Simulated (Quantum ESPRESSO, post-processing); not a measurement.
# 1T-NiTe2, 1 layer: vacuum convergence, part 2 of 2

Wanted: the cheapest sound input for 1T-NiTe2, 1 layer, from a series that sets result against time.

Quantum ESPRESSO 7.5; plane-wave DFT, PBE, PseudoDojo norm-conserving pseudopotentials.

So far. Step 3 (Potential by pp.x): Inside the slab this potential holds the local part of the pseudopotentials, which can be repulsive at the nuclei; only its value in the vacuum has a meaning of its own. Step 5 (Potential by pp.x): Counted from each run's own zero (the valence top), the vacuum level differs from the first run's by -0 meV.

### 6. Self-consistent run: 14 Å of vacuum

The input, c4.in:

```
&control
  prefix = 'c4'
  outdir = './out'
  pseudo_dir = './pseudo'
  calculation = 'scf'
  tprnfor = .true.
/
&system
  ibrav = 0
  nat = 3
  ntyp = 2
  ecutwfc = 90
  ecutrho = 360
  occupations = 'smearing'
  smearing = 'fd'
  degauss = 0.004
/
&electrons
  conv_thr = 1e-07
  mixing_beta = 0.4
  electron_maxstep = 120
  mixing_mode = 'local-TF'
/
ATOMIC_SPECIES
  Te  127.6000  Te.dojo-sr-pbe-0.4.1-standard.upf
  Ni  58.6934  Ni.dojo-sr-pbe-0.4.1-standard.upf
CELL_PARAMETERS angstrom
  3.78000000000000 0.00000000000000 0.00000000000000
  -1.89000000000000 3.27357602630518 0.00000000000000
  0.00000000000000 0.00000000000000 16.50396166104835
ATOMIC_POSITIONS crystal
  Te  0.666666666667 0.333333333333 0.424140587803
  Ni  0.000000000000 0.000000000000 0.500000000000
  Te  0.333333333333 0.666666666667 0.575859412197
K_POINTS automatic
  6 6 1 0 0 0
```

Run with:

```sh
$ OMP_NUM_THREADS=1 mpirun -n 4 pw.x -nk 2 -in c4.in > c4.out
```

Log:

```text
[banner, memory and clock lines left out]
Program PWSCF v.7.5 starts
[...]
Message from routine setup:
[...]
number of electrons       =        50.00
     number of Kohn-Sham states=           30
     kinetic-energy cutoff     =      90.0000  Ry
     charge density cutoff     =     360.0000  Ry
[...]
number of k points=     7  Fermi-Dirac smearing, width (Ry)=  0.0040
[...]
Dense  grid:   158961 G-vectors     FFT dimensions: (  45,  45, 192)
[...]
negative rho (up, down):  2.768E-05 0.000E+00
     Starting wfcs are   28 randomized atomic wfcs +    2 random wfcs
[...]
estimated scf accuracy    <       1.04131715 Ry
[...]
estimated scf accuracy    <       0.09797087 Ry
[...]
estimated scf accuracy    <       0.04087273 Ry
[...]
estimated scf accuracy    <       0.00473630 Ry
[...]
estimated scf accuracy    <       0.00611795 Ry
[...]
estimated scf accuracy    <       0.00090401 Ry
[...]
estimated scf accuracy    <       0.00066190 Ry
[...]
estimated scf accuracy    <       0.00011171 Ry
[...]
estimated scf accuracy    <       0.00005931 Ry
[...]
estimated scf accuracy    <       0.00002372 Ry
[...]
estimated scf accuracy    <       0.00000053 Ry
[...]
negative rho (up, down):  1.308E-06 0.000E+00
[...]
estimated scf accuracy    <       0.00000029 Ry
[...]
the Fermi energy is     1.4983 ev
!    total energy              =    -755.03127692 Ry
     estimated scf accuracy    <       0.00000001 Ry
     smearing contrib. (-TS)   =      -0.00130403 Ry
     internal energy E=F+TS    =    -755.02997289 Ry
[...]
one-electron contribution =   -2560.84170788 Ry
     hartree contribution      =    1282.17334415 Ry
     xc contribution           =    -141.51254859 Ry
     ewald contribution        =     665.15093944 Ry
     convergence has been achieved in  13 iterations
[...]
Total force =     0.063007     Total SCF correction =     0.000407
[...]
```

Wall time 34 s (4 MPI ranks of Arm Neoverse V1, shared host); peak memory 0.52 GiB; 2.2 min of CPU time.

This step gave:

```
Fermi energy                         : 1.498 eV
valence top, on the run's zero       : 1.501 eV
conduction bottom, on the run's zero : 1.636 eV
gap by band count                    : 0.1351 eV
```

The program's own clock; routines nest. Time by routine:

```csv
routine,wall time (s),calls
PWSCF,33.27,1
electrons,31.95,1
c_bands,21.95,13
cegterg,21,52
fftw,17.94,9096
h_psi,17.87,277
vloc_psi,15.93,277
mix_rho,5.32,13
sum_band,3.68,13
ffts,3.17,1191
calbec,1.04,293
init_run,0.98,1
add_vuspsi,0.95,277
h_psi:calbec,0.93,277
```

### 7. Electrostatic potential

The input, c4.pot.in:

```
&inputpp
  prefix = 'c4'
  outdir = './out'
  filplot = 'c4.pot.dat'
  plot_num = 11
/
```

Run with:

```sh
$ OMP_NUM_THREADS=1 mpirun -n 4 pp.x -in c4.pot.in > c4.pot.out
```

Run time: 0.93 s. Hardware: 4 MPI ranks; peak memory 0.14 GiB.

Counted from each run's own zero (the valence top), the vacuum level differs from the first run's by -0 meV.

### 8. Ground state: 12 Å of vacuum

c6.in, as its differences from the input of step 6:

```diff
@@ -1,3 +1,3 @@
 &control
-  prefix = 'c4'
+  prefix = 'c6'
   outdir = './out'
@@ -29,7 +29,7 @@
   -1.89000000000000 3.27357602630518 0.00000000000000
-  0.00000000000000 0.00000000000000 16.50396166104835
+  0.00000000000000 0.00000000000000 14.50396166104835
 ATOMIC_POSITIONS crystal
-  Te  0.666666666667 0.333333333333 0.424140587803
+  Te  0.666666666667 0.333333333333 0.413680078603
   Ni  0.000000000000 0.000000000000 0.500000000000
-  Te  0.333333333333 0.666666666667 0.575859412197
+  Te  0.333333333333 0.666666666667 0.586319921397
 K_POINTS automatic
```

Run with:

```sh
$ OMP_NUM_THREADS=1 mpirun -n 4 pw.x -nk 2 -in c6.in > c6.out
```

Log:

```text
[banner, memory and clock lines left out]
Program PWSCF v.7.5 starts
[...]
Message from routine setup:
[...]
number of electrons       =        50.00
     number of Kohn-Sham states=           30
     kinetic-energy cutoff     =      90.0000  Ry
     charge density cutoff     =     360.0000  Ry
[...]
number of k points=     7  Fermi-Dirac smearing, width (Ry)=  0.0040
[...]
Dense  grid:   139737 G-vectors     FFT dimensions: (  45,  45, 180)
[...]
negative rho (up, down):  1.530E-05 0.000E+00
     Starting wfcs are   28 randomized atomic wfcs +    2 random wfcs
[...]
estimated scf accuracy    <       1.04151771 Ry
[...]
estimated scf accuracy    <       0.10947329 Ry
[...]
estimated scf accuracy    <       0.03896075 Ry
[...]
estimated scf accuracy    <       0.00707395 Ry
[...]
estimated scf accuracy    <       0.00900832 Ry
[...]
estimated scf accuracy    <       0.00066117 Ry
[...]
estimated scf accuracy    <       0.00035984 Ry
[...]
estimated scf accuracy    <       0.00005401 Ry
[...]
estimated scf accuracy    <       0.00003359 Ry
[...]
estimated scf accuracy    <       0.00000804 Ry
[...]
negative rho (up, down):  7.273E-08 0.000E+00
[...]
estimated scf accuracy    <       0.00000026 Ry
[...]
the Fermi energy is     2.2960 ev
!    total energy              =    -755.03127053 Ry
     estimated scf accuracy    <       0.00000002 Ry
     smearing contrib. (-TS)   =      -0.00130454 Ry
     internal energy E=F+TS    =    -755.02996599 Ry
[...]
one-electron contribution =   -2138.46175591 Ry
     hartree contribution      =    1072.44870112 Ry
     xc contribution           =    -141.51239452 Ry
     ewald contribution        =     452.49548332 Ry
     convergence has been achieved in  12 iterations
[...]
Total force =     0.062928     Total SCF correction =     0.000364
[...]
```

It took 29 s on 4 MPI ranks; peak memory 0.49 GiB; 1.9 min of CPU time.

Numbers from this step:

| Quantity | Value |
| --- | --- |
| free energy | -10272.7238 eV |
| energy at zero smearing | -10272.7149 eV |
| Fermi energy | 2.296 eV |
| valence top, on the run's zero | 2.298 eV |
| conduction bottom, on the run's zero | 2.434 eV |

The program's own clock; routines nest. Time by routine:

| routine | wall time (s) | calls |
| --- | --- | --- |
| PWSCF | 28.45 | 1 |
| electrons | 27.2 | 1 |
| c_bands | 18.91 | 12 |
| cegterg | 17.89 | 48 |
| fftw | 15.51 | 8304 |
| h_psi | 15.38 | 231 |
| vloc_psi | 13.78 | 231 |
| mix_rho | 4.2 | 12 |
| sum_band | 3.18 | 12 |
| ffts | 2.54 | 1011 |
| init_run | 0.93 | 1 |
| calbec | 0.88 | 247 |
| v_of_rho | 0.82 | 13 |
| add_vuspsi | 0.78 | 231 |

### 9. Electrostatic potential

The input, c6.pot.in:

```
&inputpp
  prefix = 'c6'
  outdir = './out'
  filplot = 'c6.pot.dat'
  plot_num = 11
/
```

Run with:

```sh
$ OMP_NUM_THREADS=1 mpirun -n 4 pp.x -in c6.pot.in > c6.pot.out
```

It took 0.91 s on 4 MPI ranks; peak memory 0.14 GiB.

Read from the output:

```
potential in the middle of the vacuum, over the valence top : 4.278 eV
```

Counted from each run's own zero (the valence top), the vacuum level differs from the first run's by -2 meV.

### 10. SCF with pw.x: 10 Å of vacuum

c8.in, as its differences from the input of step 8:

```diff
@@ -1,3 +1,3 @@
 &control
-  prefix = 'c6'
+  prefix = 'c8'
   outdir = './out'
@@ -29,7 +29,7 @@
   -1.89000000000000 3.27357602630518 0.00000000000000
-  0.00000000000000 0.00000000000000 14.50396166104835
+  0.00000000000000 0.00000000000000 12.50396166104835
 ATOMIC_POSITIONS crystal
-  Te  0.666666666667 0.333333333333 0.413680078603
+  Te  0.666666666667 0.333333333333 0.399873267012
   Ni  0.000000000000 0.000000000000 0.500000000000
-  Te  0.333333333333 0.666666666667 0.586319921397
+  Te  0.333333333333 0.666666666667 0.600126732988
 K_POINTS automatic
```

Run with:

```sh
$ OMP_NUM_THREADS=1 mpirun -n 4 pw.x -nk 2 -in c8.in > c8.out
```

Log:

```text
[banner, memory and clock lines left out]
Program PWSCF v.7.5 starts
[...]
Message from routine setup:
[...]
number of electrons       =        50.00
     number of Kohn-Sham states=           30
     kinetic-energy cutoff     =      90.0000  Ry
     charge density cutoff     =     360.0000  Ry
[...]
number of k points=     7  Fermi-Dirac smearing, width (Ry)=  0.0040
[...]
Dense  grid:   120551 G-vectors     FFT dimensions: (  45,  45, 144)
[...]
negative rho (up, down):  2.552E-07 0.000E+00
     Starting wfcs are   28 randomized atomic wfcs +    2 random wfcs
[...]
estimated scf accuracy    <       1.04161986 Ry
[...]
estimated scf accuracy    <       0.11691127 Ry
[...]
estimated scf accuracy    <       0.03750236 Ry
[...]
estimated scf accuracy    <       0.00885903 Ry
[...]
estimated scf accuracy    <       0.00768393 Ry
[...]
estimated scf accuracy    <       0.00056548 Ry
[...]
estimated scf accuracy    <       0.00022732 Ry
[...]
estimated scf accuracy    <       0.00002534 Ry
[...]
estimated scf accuracy    <       0.00001679 Ry
[...]
estimated scf accuracy    <       0.00000202 Ry
[...]
estimated scf accuracy    <       0.00000037 Ry
[...]
the Fermi energy is     3.3515 ev
!    total energy              =    -755.03121463 Ry
     estimated scf accuracy    <       0.00000001 Ry
     smearing contrib. (-TS)   =      -0.00130795 Ry
     internal energy E=F+TS    =    -755.02990667 Ry
[...]
one-electron contribution =   -1724.23639538 Ry
     hartree contribution      =     867.27693392 Ry
     xc contribution           =    -141.51276910 Ry
     ewald contribution        =     243.44232389 Ry
     convergence has been achieved in  12 iterations
[...]
Total force =     0.063029     Total SCF correction =     0.000039
[...]
```

It took 23 s on 4 MPI ranks; peak memory 0.43 GiB.

This step gave:

```
free energy                          : -10272.7230 eV
energy at zero smearing              : -10272.7141 eV
Fermi energy                         : 3.352 eV
valence top, on the run's zero       : 3.354 eV
conduction bottom, on the run's zero : 3.489 eV
gap by band count                    : 0.1347 eV
```

The program's own clock; routines nest. Time by routine:

```csv
routine,wall time (s),calls
PWSCF,22.95,1
electrons,21.88,1
c_bands,15.23,12
cegterg,14.19,48
fftw,12.11,8186
h_psi,12.08,201
vloc_psi,10.74,201
mix_rho,3.36,12
sum_band,2.54,12
ffts,1.97,991
init_run,0.78,1
calbec,0.74,217
v_of_rho,0.67,13
h_psi:calbec,0.65,201
```

### 11. Electrostatic potential

The input, c8.pot.in:

```
&inputpp
  prefix = 'c8'
  outdir = './out'
  filplot = 'c8.pot.dat'
  plot_num = 11
/
```

Run with:

```sh
$ OMP_NUM_THREADS=1 mpirun -n 4 pp.x -in c8.pot.in > c8.pot.out
```

The job ended after 0.86 s (4 MPI ranks; peak memory 0.14 GiB).

Read from the output:

| Item | Value |
| --- | --- |
| potential in the middle of the vacuum, over the valence top | 4.268 eV |

Counted from each run's own zero (the valence top), the vacuum level differs from the first run's by -11 meV.

### 12. Self-consistent run: 8 Å of vacuum

c10.in, as its differences from the input of step 10:

```diff
@@ -1,3 +1,3 @@
 &control
-  prefix = 'c8'
+  prefix = 'c10'
   outdir = './out'
@@ -29,7 +29,7 @@
   -1.89000000000000 3.27357602630518 0.00000000000000
-  0.00000000000000 0.00000000000000 12.50396166104835
+  0.00000000000000 0.00000000000000 10.50396166104835
 ATOMIC_POSITIONS crystal
-  Te  0.666666666667 0.333333333333 0.399873267012
+  Te  0.666666666667 0.333333333333 0.380808701429
   Ni  0.000000000000 0.000000000000 0.500000000000
-  Te  0.333333333333 0.666666666667 0.600126732988
+  Te  0.333333333333 0.666666666667 0.619191298571
 K_POINTS automatic
```

Run with:

```sh
$ OMP_NUM_THREADS=1 mpirun -n 4 pw.x -nk 2 -in c10.in > c10.out
```

Log:

```text
[banner, memory and clock lines left out]
Program PWSCF v.7.5 starts
[...]
Message from routine setup:
[...]
number of electrons       =        50.00
     number of Kohn-Sham states=           30
     kinetic-energy cutoff     =      90.0000  Ry
     charge density cutoff     =     360.0000  Ry
[...]
number of k points=     7  Fermi-Dirac smearing, width (Ry)=  0.0040
[...]
Dense  grid:   101243 G-vectors     FFT dimensions: (  45,  45, 120)
[...]
Starting wfcs are   28 randomized atomic wfcs +    2 random wfcs
[...]
estimated scf accuracy    <       1.04214180 Ry
[...]
estimated scf accuracy    <       0.12256430 Ry
[...]
estimated scf accuracy    <       0.03686000 Ry
[...]
estimated scf accuracy    <       0.01102925 Ry
[...]
estimated scf accuracy    <       0.00763416 Ry
[...]
estimated scf accuracy    <       0.00055023 Ry
[...]
estimated scf accuracy    <       0.00013117 Ry
[...]
estimated scf accuracy    <       0.00001667 Ry
[...]
estimated scf accuracy    <       0.00001137 Ry
[...]
estimated scf accuracy    <       0.00000076 Ry
[...]
estimated scf accuracy    <       0.00000010 Ry
[...]
the Fermi energy is     4.8136 ev
!    total energy              =    -755.03084634 Ry
     estimated scf accuracy    <          5.9E-09 Ry
     smearing contrib. (-TS)   =      -0.00133672 Ry
     internal energy E=F+TS    =    -755.02950962 Ry
[...]
one-electron contribution =   -1322.82960080 Ry
     hartree contribution      =     669.26499666 Ry
     xc contribution           =    -141.51399639 Ry
     ewald contribution        =      40.04909090 Ry
     convergence has been achieved in  12 iterations
[...]
Total force =     0.062960     Total SCF correction =     0.000037
[...]
```

Wall time 19 s (4 MPI ranks); peak memory 0.39 GiB; 76 s of CPU time.

This step gave:

- free energy: -10272.7180 eV
- energy at zero smearing: -10272.7089 eV
- Fermi energy: 4.814 eV
- valence top, on the run's zero: 4.818 eV
- conduction bottom, on the run's zero: 4.951 eV
- gap by band count: 0.1326 eV

The program's own clock; routines nest. Time by routine:

```
     routine  wall time (s)  calls
       PWSCF          18.45      1
   electrons          17.52      1
     c_bands          12.53     12
     cegterg          11.86     48
        fftw          10.13   8174
       h_psi           10.1    188
    vloc_psi           8.97    188
     mix_rho           2.23     12
    sum_band           2.13     12
        ffts           1.29    785
    init_run           0.68      1
      calbec           0.62    204
    v_of_rho           0.58     13
h_psi:calbec           0.55    188
```

### 13. Electrostatic potential

The input, c10.pot.in:

```
&inputpp
  prefix = 'c10'
  outdir = './out'
  filplot = 'c10.pot.dat'
  plot_num = 11
/
```

Run with:

```sh
$ OMP_NUM_THREADS=1 mpirun -n 4 pp.x -in c10.pot.in > c10.pot.out
```

Elapsed: 0.82 s, on 4 MPI ranks; peak memory 0.14 GiB.

Read from the output:

```
potential in the middle of the vacuum, over the valence top : 4.232 eV
```

Counted from each run's own zero (the valence top), the vacuum level differs from the first run's by -48 meV.

### 14. The series side by side

All levels:

```
         level  vacuum level over the valence top (eV)  its change from the first (meV)  energy from the first (meV an atom)  SCF iterations  wall time (s)  peak memory (GiB)  CPU time (s)
24 Å of vacuum                                   4.279                                0                                    0              15          66.85               0.76           267
18 Å of vacuum                                   4.279                         -0.07782                             0.003039              14          47.33               0.62           189
14 Å of vacuum                                   4.279                           -0.141                              0.00542              13           33.8               0.52         134.9
12 Å of vacuum                                   4.278                           -1.808                              0.03556              12          28.98               0.49         115.6
10 Å of vacuum                                   4.268                           -11.43                               0.2968              12          23.48               0.43         93.64
 8 Å of vacuum                                   4.232                           -47.87                                2.032              12          18.99               0.39         75.66
```

### 15. Results

* vacuum level over the valence top, 24 Å of vacuum: 4.279 eV
* cheapest step of the main series that, with all steps before it, keeps the vacuum level within 20 meV of the first: 10 Å of vacuum: -11 meV, 94 s of CPU time against 4.5 min
* setting with the largest shift of the level: 8 Å of vacuum: -48 meV

**Reading.** The cheapest step of the main series that, with all steps before it, keeps the vacuum level within 20 meV of the first is 10 Å of vacuum: -11 meV, 94 s of CPU time against 4.5 min. Over the series the energy moves by up to 2.03 meV an atom and the vacuum level by up to 48 meV. The level is read in the middle of the vacuum, where a short gap still holds the tails of both faces. The times come from a shared host and are rough. Peak memory is sampled during the run and can miss the peak. The geometry is as built, not relaxed.

[Logs are printed without paths, hosts, clocks, repeated set-up lines and the standing remarks that a program may print on its own settings, such as how far it seeks lower states.]

[Hosts, paths, dates, database ids (printed as entryN), source tags and the programs' standing remarks are cut or masked in the printed files.]

[Maps of the electrostatic potential energy from the unnamed code leave out the sawtooth potential of an applied field or a dipole correction, so their vacuum need not be flat; planar profiles and work functions include it.]
